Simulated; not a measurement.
# Dielectric response of AgBr (001) films, part 2 of 5

How well do thin rocksalt AgBr (001) films screen a perpendicular field?

Plane-wave DFT, PBE, built-in PAW (the session's first sound run).

So far. Step 2 (Relaxing the film, 6 atoms, units 3): The gap is 0.85 eV, with the valence edge 5.40 eV and the conduction edge 4.55 eV under the upper vacuum level.

## 3. Single point on the relaxed film, 6 atoms, units 3

The film was relaxed beforehand; a single point on the relaxed positions gives its levels and potential.

Contents of input.yaml:

```yaml
crystal:
  lattice:
    - [4.08000613, 0.0, 0.0]
    - [0.0, 4.08000613, 0.0]
    - [0.0, 0.0, 23.77]
  atoms:
    - { symbol: Ag, position: [0.5, 0.5, 0.3792489124] }
    - { symbol: Br, position: [0.0, 0.0, 0.3725201898] }
    - { symbol: Ag, position: [0.0, 0.0, 0.4999999977] }
    - { symbol: Br, position: [0.5, 0.5, 0.5000000016] }
    - { symbol: Ag, position: [0.5, 0.5, 0.6207510883] }
    - { symbol: Br, position: [0.0, 0.0, 0.6274798103] }
kpoints:
  mp_grid: { grid: [6, 6, 1] }
hamiltonian:
  xc: pbe
scf:
  occupations: { method: fixed }
  convergence: { dr2_threshold: 1.0e-09 }
efield:
  axis: 3
  dipole_correction: true
  ramp_position: 0.97
  ramp_width: 0.06
output:
  eigenvalues: true
  write_potential: true
  write_density: true
  volumetric_format: npy
```

Command:

```console
> dft run input.yaml --threads 4 --pin off --max-ram 8192MiB --backend cpu --events-out ev --progress --plain --runs-dir out
```

Numbers of over 12 decimals in the logs are rounded to 6 here.

Log:

```text
[...]
Crystal: 6 atoms, lattice volume = 395.686 Å³
Basis set: ecut = 420 eV, 7751 PW (Γ)
Bands: 47, of which v1, the nominal top of the filled ones, is band 39 counted from 1 (38 counted from 0)
Symmetry: 8 space group operations
k-points: 10 of 36
[...]
SCF iter   1: F=—  HF=-31122.874953 eV  |F-HF|=—  |Δ(HF+E_count)|=         —  Δρ=6.30e-4  dr2=1.73e-3  ethr=1.77e-3  p=-0.000 e·Å  D=-6.10e-9 V/Å  ΔV_dip=0.00 eV  dr2_dipole=8.37e-10  V_vac-E_F(+/−)=5.45/5.45 eV  ⟨swp⟩=5.6  Hψ=1715  notcnv=0  defer=51
[...]
SCF iter   8: F=-31122.881776 eV  HF=-31122.881776 eV  |F-HF|=2.44e-10  |Δ(HF+E_count)|=   1.29e-9  Δρ=4.49e-7  dr2=8.05e-10  ethr=1.28e-12  p=-0.000 e·Å  D=-7.42e-9 V/Å  ΔV_dip=0.00 eV  dr2_dipole=1.37e-16  V_vac-E_F(+/−)=5.40/5.40 eV  ⟨swp⟩=14.9  Hψ=2465  notcnv=0
SCF 1 converged in 8 iterations: F = -31122.881776 eV  dr2 = 8.05e-10
[...]
SCF converged after 8 iterations
Free energy (F): -31122.881776 eV
[...]
Internal energy: -31122.881776 eV  (E = F + TS)
E sigma→0 (E₀):  -31122.881776 eV
Fermi energy:    -0.536569 eV
Dipole field:    D = -0.000000 V/Å  (p = -0.000000 e·Å, saw-weighted, corrected)
Work function:   Φ+ = 5.4046 eV   Φ− = 5.4046 eV
[...]
--- Band table (eV; the first three rows and the last of 10) ---
  k-point 0: bands = [... 35 lower, -2.3393, -2.3393, -2.2626, -1.9951, 0.3134, 1.2800, 1.5247, 4.3499, ... 4 higher]
  k-point 1: bands = [... 35 lower, -1.8562, -1.7664, -1.7552, -1.5638, 1.1828, 1.8400, 2.1139, 4.4344, ... 4 higher]
  k-point 2: bands = [... 35 lower, -1.3902, -1.1423, -0.9623, -0.9085, 2.6910, 2.9281, 3.2665, 4.3485, ... 4 higher]
  k-point 9: bands = [... 35 lower, -2.8036, -2.5569, -2.3164, -2.0913, 1.0672, 1.8300, 1.8407, 6.1989, ... 4 higher]
```

The job ended after 5.5 s (4 threads of Arm Neoverse V1, shared host; peak memory 0.77 GiB; 21 s of CPU time).

Reading the cycles: dr2 is the Hartree energy of the density residual (eV), the measure of convergence; HF is the Harris–Foulkes estimate of the energy, which meets the free energy F at convergence.

Numbers from this step:

```yaml
dipole_along_the_normal: -4.07e-8 e·Å
```

Running mean over 2.885 Å of the planar mean; the ramp of the sawtooth is left out. Table of electron's electrostatic potential energy less the highest filled level by z:

```tsv
z (Å)	electron's electrostatic potential energy less the highest filled level (eV)
3.0	5.40
3.5	5.40
4.0	5.40
4.5	5.40
5.0	5.40
5.5	5.39
6.0	5.33
6.5	5.06
7.0	3.83
7.5	1.10
8.0	-1.49
8.5	-2.59
9.0	-2.83
9.5	-2.82
10.0	-2.57
10.5	-2.49
11.0	-2.76
11.5	-2.95
12.0	-2.97
12.5	-2.90
13.0	-2.61
13.5	-2.48
14.0	-2.69
14.5	-2.85
15.0	-2.77
15.5	-2.26
16.0	-0.440
16.5	2.47
17.0	4.60
17.5	5.23
18.0	5.37
18.5	5.40
19.0	5.40
19.5	5.40
20.0	5.40
20.5	5.40
```

The gap is 0.85 eV, with the valence edge 5.40 eV and the conduction edge 4.55 eV under the upper vacuum level.

## 4. Single point, 6 atoms, units 3, field 0.1 V/Å

A sawtooth potential applies the field, turning back in the middle of the vacuum. With the dipole correction the typed value is the field outside the slab. The induced dipole is small, so the SCF threshold is tight.

input.yaml, as its differences from that of step 3:

```diff
@@ -18,3 +18,3 @@
   occupations: { method: fixed }
-  convergence: { dr2_threshold: 1.0e-09 }
+  convergence: { dr2_threshold: 1.0e-10 }
 efield:
@@ -24,4 +24,4 @@
   ramp_width: 0.06
+  amplitude: 0.1
 output:
-  eigenvalues: true
   write_potential: true
```

Log:

```text
[...]
Crystal: 6 atoms, lattice volume = 395.686 Å³
Basis set: ecut = 420 eV, 7751 PW (Γ)
Bands: 47, of which v1, the nominal top of the filled ones, is band 39 counted from 1 (38 counted from 0)
Symmetry: 8 space group operations
k-points: 10 of 36
[...]
SCF iter  11: F=-31122.885169 eV  HF=-31122.885169 eV  |F-HF|=9.82e-11  |Δ(HF+E_count)|=   1.77e-9  Δρ=1.89e-7  dr2=9.22e-11  ethr=1.00e-12  p=0.068 e·Å  D=3.10e-2 V/Å  ΔV_dip=-0.74 eV  dr2_dipole=9.80e-14  V_vac-E_F(+/−)=6.05/4.62 eV  ⟨swp⟩=15.6  Hψ=2330  notcnv=0
SCF 1 converged in 11 iterations: F = -31122.885169 eV  dr2 = 9.22e-11
[...]
SCF converged after 11 iterations
[...]
Free energy (F): -31122.885169 eV
[...]
Internal energy: -31122.885169 eV  (E = F + TS)
E sigma→0 (E₀):  -31122.885169 eV
Fermi energy:    -0.496040 eV
Dipole field:    D = 0.031031 V/Å  (p = 0.067856 e·Å, saw-weighted, corrected)
Work function:   not extracted (applied field tilts the vacuum); planar V_es + V_field profile in the machine report
[...]
--- Band table (eV; the first three rows and the last of 10) ---
  k-point 0: bands = [... 35 lower, -2.3290, -2.3290, -2.2650, -1.9928, 0.3101, 1.2805, 1.5258, 4.1532, ... 4 higher]
  k-point 1: bands = [... 35 lower, -1.8664, -1.7677, -1.7418, -1.5617, 1.1777, 1.8415, 2.1152, 4.3107, ... 4 higher]
  k-point 2: bands = [... 35 lower, -1.3773, -1.1475, -0.9818, -0.8850, 2.6801, 2.9317, 3.2701, 4.3353, ... 4 higher]
  k-point 9: bands = [... 35 lower, -2.7929, -2.5588, -2.3149, -2.0886, 1.0629, 1.8296, 1.8440, 6.1938, ... 4 higher]
```

It took 6.2 s on 4 threads; peak memory 0.75 GiB; 24 s of CPU time.

This step gave:

```
gap on the k-mesh       : 0.8061 eV
dipole along the normal : 0.06786 e·Å
```

The dipole is 0.0679 e·Å, and the gap on the mesh 0.806 eV.

## 5. Single point, 6 atoms, units 3, field -0.1 V/Å

input.yaml, as its differences from that of step 4:

```diff
@@ -24,3 +24,3 @@
   ramp_width: 0.06
-  amplitude: 0.1
+  amplitude: -0.1
 output:
```

Log:

```text
[...]
Crystal: 6 atoms, lattice volume = 395.686 Å³
Basis set: ecut = 420 eV, 7751 PW (Γ)
Bands: 47, of which v1, the nominal top of the filled ones, is band 39 counted from 1 (38 counted from 0)
Symmetry: 8 space group operations
k-points: 10 of 36
[...]
k-point 0: bands = [... 35 lower, -2.3290, -2.3290, -2.2650, -1.9928, 0.3101, 1.2805, 1.5258, 4.1532, ... 4 higher]
  k-point 1: bands = [... 35 lower, -1.8664, -1.7677, -1.7418, -1.5617, 1.1777, 1.8415, 2.1152, 4.3107, ... 4 higher]
  k-point 2: bands = [... 35 lower, -1.3773, -1.1475, -0.9818, -0.8850, 2.6801, 2.9317, 3.2701, 4.3353, ... 4 higher]
  k-point 9: bands = [... 35 lower, -2.7929, -2.5588, -2.3149, -2.0886, 1.0629, 1.8296, 1.8440, 6.1938, ... 4 higher]
[key lines of the parts left out:]
SCF converged after 11 iterations
Free energy (F): -31122.885169 eV
Fermi energy:    -0.496040 eV
Dipole field:    D = -0.031032 V/Å  (p = -0.067857 e·Å, saw-weighted, corrected)
```

It took 6.2 s on 4 threads; peak memory 0.75 GiB; 24 s of CPU time.

The dipole is -0.0679 e·Å, and the gap on the mesh 0.806 eV.

## 6. Response with the atoms held, 6 atoms, units 3

This step: plane-wave DFT, PBE, built-in PAW; response to a field along the normal, atoms held.

The two fields give this film's response with the atoms held: the electronic part.

Numbers from this step:

```yaml
equivalent_conductor_thickness_p_eps_0ae: 7.376 Å
distance_between_the_outer_atoms: 6.060 Å
thickness: 8.655 Å
```

Local field over the applied field, running mean. From the potentials at -0.1 and 0.1 V/Å; running mean over 2.885 Å, taken twice. Local field over applied field against z:

```tsv
z (Å)	local field over applied field
3.86	0.998
4.31	0.994
4.75	0.986
5.20	0.967
5.65	0.931
5.94	0.895
6.39	0.824
6.83	0.733
7.28	0.627
7.73	0.516
8.17	0.411
8.62	0.324
9.06	0.258
9.51	0.213
9.81	0.195
10.25	0.180
10.70	0.174
11.14	0.173
11.59	0.173
12.03	0.173
12.48	0.173
12.92	0.174
13.37	0.177
13.82	0.188
14.11	0.203
14.56	0.240
15.00	0.299
15.45	0.380
15.90	0.479
16.34	0.590
16.79	0.699
17.23	0.796
17.68	0.874
17.98	0.914
18.42	0.957
18.87	0.981
19.31	0.992
19.76	0.997
```

Electrons, planar mean, per unit field. The induced electron density by z:

```tsv
z (Å)	induced electron density (e/Å³ per V/Å)
4.0	2.0e-6
4.5	6.9e-6
5.0	2.3e-5
5.5	7.1e-5
6.0	2.2e-4
6.5	5.9e-4
7.0	0.00149
7.5	0.00309
8.0	0.00377
8.5	0.00103
9.0	-3.7e-5
9.5	-0.00103
10.0	-0.00178
10.5	4.1e-4
11.0	0.00197
11.5	4.6e-4
12.0	-3.5e-5
12.5	-0.00137
13.0	-0.00150
13.5	6.7e-4
14.0	0.00207
14.5	1.7e-4
15.0	-1.2e-4
15.5	-0.00252
16.0	-0.00380
16.5	-0.00230
17.0	-1.0e-3
17.5	-3.8e-4
18.0	-1.3e-4
18.5	-4.3e-5
19.0	-1.3e-5
19.5	-3.9e-6
```

By hand: between -0.1 and 0.1 V/Å the dipole changes by 0.1357 e·Å, a slope of 0.6786 e·Å²/V. A perfect conductor of thickness t has p = ε₀AEt, so t = 180.95 × 0.6786 / 16.646 = 7.38 Å (e/ε₀ = 180.95 V·Å, A in Å²).

The induced dipole is that of a conductor 7.38 Å thick.

## 7. Relaxing in the field, 6 atoms, field 0.05 V/Å

This step: plane-wave DFT, PBE, built-in PAW.

Now the atoms may follow the field. A weak field makes forces of meV/Å to tens of meV/Å, so the force tolerance is set well below the usual one.

input.yaml, as its differences from that of step 5:

```diff
@@ -24,3 +24,6 @@
   ramp_width: 0.06
-  amplitude: -0.1
+  amplitude: 0.05
+relax:
+  f_tol: 0.0006
+  max_steps: 70
 output:
```

Log:

```text
[...]
Crystal: 6 atoms, lattice volume = 395.686 Å³
Basis set: ecut = 420 eV, 7751 PW (Γ), exchange–correlation on 60×60×320 points (8 copies of the dense FFT grid, shifted against one another)
Bands: 47, of which v1, the nominal top of the filled ones, is band 39 counted from 1 (38 counted from 0)
Symmetry: 8 space group operations
k-points: 10 of 36
[...]
SCF iter  11: F=-31122.882535 eV  HF=-31122.882535 eV  |F-HF|=1.09e-10  |Δ(HF+E_count)|=   2.06e-9  Δρ=1.58e-7  dr2=6.75e-11  ethr=1.00e-12  p=0.034 e·Å  D=1.55e-2 V/Å  ΔV_dip=-0.37 eV  dr2_dipole=2.06e-14  V_vac-E_F(+/−)=5.73/5.01 eV  ⟨swp⟩=6.0  Hψ=2800  notcnv=0
SCF 1 converged in 11 iterations: F = -31122.882535 eV  dr2 = 6.75e-11
[...]
relax step   1: F+E_penalty+E_count = -31122.88253482 eV  Δ(F+E_penalty+E_count) = +0.000e0 eV  max|allowed force component| = 1.408e-2 eV/Å  Δτ_max = 0.0000 Å  (11 SCF iters, accepted)
[...]
SCF iter   8: F=-31122.882662 eV  HF=-31122.882662 eV  |F-HF|=5.46e-11  |Δ(HF+E_count)|=  1.16e-10  Δρ=7.06e-8  dr2=1.86e-11  ethr=1.00e-12  p=0.038 e·Å  D=1.74e-2 V/Å  ΔV_dip=-0.41 eV  dr2_dipole=4.93e-14  V_vac-E_F(+/−)=5.72/5.05 eV  ⟨swp⟩=7.0  Hψ=2462  notcnv=0
SCF 2 converged in 8 iterations: F = -31122.882662 eV  dr2 = 1.86e-11
relax step   2: F+E_penalty+E_count = -31122.88266200 eV  Δ(F+E_penalty+E_count) = -1.272e-4 eV  max|allowed force component| = 5.529e-3 eV/Å  Δτ_max = 0.0041 Å  (8 SCF iters, accepted)
SCF iter   1: F=—  HF=-31122.882535 eV  |F-HF|=—  |Δ(HF+E_count)|=         —  Δρ=2.74e-5  dr2=2.99e-5  ethr=2.59e-7  p=0.038 e·Å  D=1.74e-2 V/Å  ΔV_dip=-0.41 eV  dr2_dipole=1.34e-5  V_vac-E_F(+/−)=5.72/5.05 eV  ⟨swp⟩=3.5  Hψ=986  notcnv=0  defer=59
[...]
SCF iter   7: F=-31122.882676 eV  HF=-31122.882676 eV  |F-HF|=7.28e-11  |Δ(HF+E_count)|=  5.09e-11  Δρ=8.15e-8  dr2=1.83e-11  ethr=1.00e-12  p=0.040 e·Å  D=1.81e-2 V/Å  ΔV_dip=-0.43 eV  dr2_dipole=7.99e-13  V_vac-E_F(+/−)=5.72/5.06 eV  ⟨swp⟩=6.5  Hψ=2227  notcnv=0
SCF 3 converged in 7 iterations: F = -31122.882676 eV  dr2 = 1.83e-11
relax step   3: F+E_penalty+E_count = -31122.88267572 eV  Δ(F+E_penalty+E_count) = -1.373e-5 eV  max|allowed force component| = 1.551e-3 eV/Å  Δτ_max = 0.0022 Å  (7 SCF iters, accepted)
[...]
relax step   4: F+E_penalty+E_count = -31122.88267746 eV  Δ(F+E_penalty+E_count) = -1.734e-6 eV  max|allowed force component| = 4.846e-4 eV/Å  Δτ_max = 0.0012 Å  (5 SCF iters, accepted)
SCF iter   1: F=—  HF=-31122.882506 eV  |F-HF|=—  |Δ(HF+E_count)|=         —  Δρ=8.61e-6  dr2=4.12e-7  ethr=9.77e-9  p=0.040 e·Å  D=1.82e-2 V/Å  ΔV_dip=-0.43 eV  dr2_dipole=4.39e-9  V_vac-E_F(+/−)=5.72/5.06 eV  ⟨swp⟩=3.1  Hψ=1000  notcnv=0  defer=56
[...]
SCF iter   5: F=-31122.882678 eV  HF=-31122.882678 eV  |F-HF|=1.13e-10  |Δ(HF+E_count)|=  5.89e-10  Δρ=2.07e-7  dr2=9.35e-11  ethr=1.00e-12  p=0.040 e·Å  D=1.81e-2 V/Å  ΔV_dip=-0.43 eV  dr2_dipole=6.49e-12  V_vac-E_F(+/−)=5.72/5.06 eV  ⟨swp⟩=7.2  Hψ=2494  notcnv=0
SCF 5 converged in 5 iterations: F = -31122.882678 eV  dr2 = 9.35e-11
relax step   5: F+E_penalty+E_count = -31122.88267803 eV  Δ(F+E_penalty+E_count) = -5.702e-7 eV  max|allowed force component| = 2.147e-4 eV/Å  Δτ_max = 0.0009 Å  (5 SCF iters, accepted)
NSCF: frozen V_eff on 10 k-points
[...]
SCF converged after 5 iterations
[...]
Free energy (F): -31122.882678 eV
[...]
Internal energy: -31122.882678 eV  (E = F + TS)
E sigma→0 (E₀):  -31122.882678 eV
Fermi energy:    -0.536402 eV
Dipole field:    D = 0.018146 V/Å  (p = 0.039680 e·Å, saw-weighted, corrected)
Work function:   not extracted (applied field tilts the vacuum); planar V_es + V_field profile in the machine report
[...]
--- Forces (eV/Å), atoms counted from 1 ---
  atom   1  Ag    -0.00000000     0.00000000    -0.00010390
  atom   2  Br     0.00000000     0.00000000     0.00004463
  atom   3  Ag     0.00000000     0.00000000    -0.00008533
  atom   4  Br    -0.00000000     0.00000000     0.00021456
  atom   5  Ag     0.00000000     0.00000000    -0.00009482
  atom   6  Br    -0.00000000     0.00000000     0.00002424
  max |Σ_I F_I| component: 6.19e-7 eV/Å
--- Band table (eV; the first three rows and the last of 10) ---
  k-point 0: bands = [... 35 lower, -2.3394, -2.3394, -2.2632, -1.9947, 0.3131, 1.2798, 1.5237, 4.3091, ... 4 higher]
  k-point 1: bands = [... 35 lower, -1.8564, -1.7672, -1.7556, -1.5637, 1.1824, 1.8399, 2.1129, 4.4153, ... 4 higher]
  k-point 2: bands = [... 35 lower, -1.3891, -1.1432, -0.9629, -0.9090, 2.6901, 2.9279, 3.2659, 4.3467, ... 4 higher]
  k-point 9: bands = [... 35 lower, -2.8039, -2.5562, -2.3166, -2.0917, 1.0670, 1.8289, 1.8406, 6.1986, ... 4 higher]
--- Relaxed structure (5 steps of the walk, 5 accepted, 0 SCFs on fresh bases) ---
  F+E_penalty+E_count = -31122.88267803 eV   max|allowed force component| = 2.147e-4 eV/Å
  atoms:
    - { symbol: Ag, position: [0.5, 0.5, 0.379379] }
    - { symbol: Br, position: [0, 0.0, 0.372306] }
    - { symbol: Ag, position: [0, 0.0, 0.500262] }
    - { symbol: Br, position: [0.5, 0.5, 0.499914] }
    - { symbol: Ag, position: [0.5, 0.5, 0.620856] }
    - { symbol: Br, position: [0, 0.0, 0.627283] }
```

Run time: 16 s. Hardware: 4 threads; peak memory 0.75 GiB; 64 s of CPU time.

The steps of the relaxation:

```tsv
step	energy less that of the first step (eV)	largest force component (eV/Å)
1	0.0000	0.0141
2	-0.0001	0.0055
3	-0.0001	0.0016
4	-0.0001	0.0005
5	-0.0001	0.0002
```

The run keeps the 8 symmetry operations that it works with, so distortions that break them were not tested.

The relaxed structure:

```cif
data_structure
_symmetry_space_group_name_H-M 'P 1'
_symmetry_Int_Tables_number 1
_cell_length_a 4.0800
_cell_length_b 4.0800
_cell_length_c 23.7700
_cell_angle_alpha 90.000
_cell_angle_beta 90.000
_cell_angle_gamma 90.000
_cell_volume 395.69
loop_
_atom_site_label
_atom_site_type_symbol
_atom_site_fract_x
_atom_site_fract_y
_atom_site_fract_z
_atom_site_occupancy
Ag1 Ag 0.50000 0.50000 0.37938 1
Br2 Br 0.00000 0.00000 0.37231 1
Ag3 Ag 0.00000 0.00000 0.50026 1
Br4 Br 0.50000 0.50000 0.49991 1
Ag5 Ag 0.50000 0.50000 0.62086 1
Br6 Br 0.00000 0.00000 0.62728 1
```

Numbers from this step:

```yaml
gap_on_the_k_mesh: 0.8495 eV
dipole_along_the_normal: 0.03968 e·Å
```

The relaxation took 5 steps and lowered the energy by 1.4e-4 eV; the largest force on the free atoms ends at 2.1e-4 eV/Å.

The dipole is 0.0397 e·Å, and the gap on the mesh 0.849 eV.

## 8. Relaxing in the field, 6 atoms, field -0.05 V/Å

The opposite sign, again from the field-free geometry; the difference of the two cancels what relaxes without a field.

input.yaml, as its differences from that of step 7:

```diff
@@ -24,3 +24,3 @@
   ramp_width: 0.06
-  amplitude: 0.05
+  amplitude: -0.05
 relax:
```

Log:

```text
[...]
Crystal: 6 atoms, lattice volume = 395.686 Å³
Basis set: ecut = 420 eV, 7751 PW (Γ), exchange–correlation on 60×60×320 points (8 copies of the dense FFT grid, shifted against one another)
Bands: 47, of which v1, the nominal top of the filled ones, is band 39 counted from 1 (38 counted from 0)
Symmetry: 8 space group operations
k-points: 10 of 36
[...]
--- Relaxed structure (5 steps of the walk, 5 accepted, 0 SCFs on fresh bases) ---
  F+E_penalty+E_count = -31122.88267803 eV   max|allowed force component| = 2.147e-4 eV/Å
  atoms:
    - { symbol: Ag, position: [0.5, 0.5, 0.379144] }
    - { symbol: Br, position: [0, 0.0, 0.372717] }
    - { symbol: Ag, position: [0, 0.0, 0.499738] }
    - { symbol: Br, position: [0.5, 0.5, 0.500086] }
    - { symbol: Ag, position: [0.5, 0.5, 0.620621] }
    - { symbol: Br, position: [0, 0.0, 0.627694] }
[key lines of the parts left out:]
SCF converged after 5 iterations
Free energy (F): -31122.882678 eV
Fermi energy:    -0.536402 eV
Dipole field:    D = -0.018146 V/Å  (p = -0.039680 e·Å, saw-weighted, corrected)
```

Wall time 16 s (4 threads); peak memory 0.74 GiB; 63 s of CPU time.

The steps of the relaxation:

```tsv
step	energy less that of the first step (eV)	largest force component (eV/Å)
1	0.0000	0.0141
2	-0.0001	0.0055
3	-0.0001	0.0016
4	-0.0001	0.0005
5	-0.0001	0.0002
```

Forces are held to the 8 operations that the run works with; a distortion that breaks them can't arise in this run.

Final coordinates:

```cif
data_structure
_symmetry_space_group_name_H-M 'P 1'
_symmetry_Int_Tables_number 1
_cell_length_a 4.0800
_cell_length_b 4.0800
_cell_length_c 23.7700
_cell_angle_alpha 90.000
_cell_angle_beta 90.000
_cell_angle_gamma 90.000
_cell_volume 395.69
loop_
_atom_site_label
_atom_site_type_symbol
_atom_site_fract_x
_atom_site_fract_y
_atom_site_fract_z
_atom_site_occupancy
Ag1 Ag 0.50000 0.50000 0.37914 1
Br2 Br 0.00000 0.00000 0.37272 1
Ag3 Ag 0.00000 0.00000 0.49974 1
Br4 Br 0.50000 0.50000 0.50009 1
Ag5 Ag 0.50000 0.50000 0.62062 1
Br6 Br 0.00000 0.00000 0.62769 1
```

The relaxation took 5 steps and lowered the energy by 1.4e-4 eV; the largest force on the free atoms ends at 2.1e-4 eV/Å.

The dipole is -0.0397 e·Å, and the gap on the mesh 0.849 eV.

## 9. Response with the atoms relaxed, 6 atoms, units 3

This step: plane-wave DFT, PBE, built-in PAW; response to a field along the normal, atoms relaxed.

The two relaxed runs give the static response.

Numbers from this step:

| Quantity | Value |
| --- | --- |
| equivalent conductor thickness p/(ε₀AE) | 8.627 Å |
| distance between the outer atoms | 6.061 Å |

Local field over the applied field, running mean. From the potentials at -0.05 and 0.05 V/Å; running mean over 2.885 Å, taken twice. Local field over applied field against z:

z (Å), local field over applied field and a bar from the least value:
```
        4      0.997 ##############################
        5      0.962 #############################
        6      0.796 #########################
        7      0.658 ######################
        8      0.423 ################
        9      0.340 ##############
       10      0.048 #######
       11     -0.056 ####
       12     -0.229 
       13     -0.018 #####
       14      0.082 ########
       15      0.392 ###############
       16      0.461 #################
       17      0.709 #######################
       18      0.831 ##########################
       19      0.978 ##############################
```

The induced dipole is that of a conductor 8.63 Å thick.

(Part 2 of 5 ends here.)

[Logs are printed without paths, hosts, clocks, repeated set-up lines and the standing remarks that a program may print on its own settings, such as how far it seeks lower states.]

[Hosts, paths, dates, database ids (printed as entryN), source tags and the programs' standing remarks are cut or masked in the printed files.]

[Maps of the electrostatic potential energy from the program leave out the sawtooth potential of an applied field or a dipole correction, so their vacuum need not be flat; planar profiles and work functions include it.]
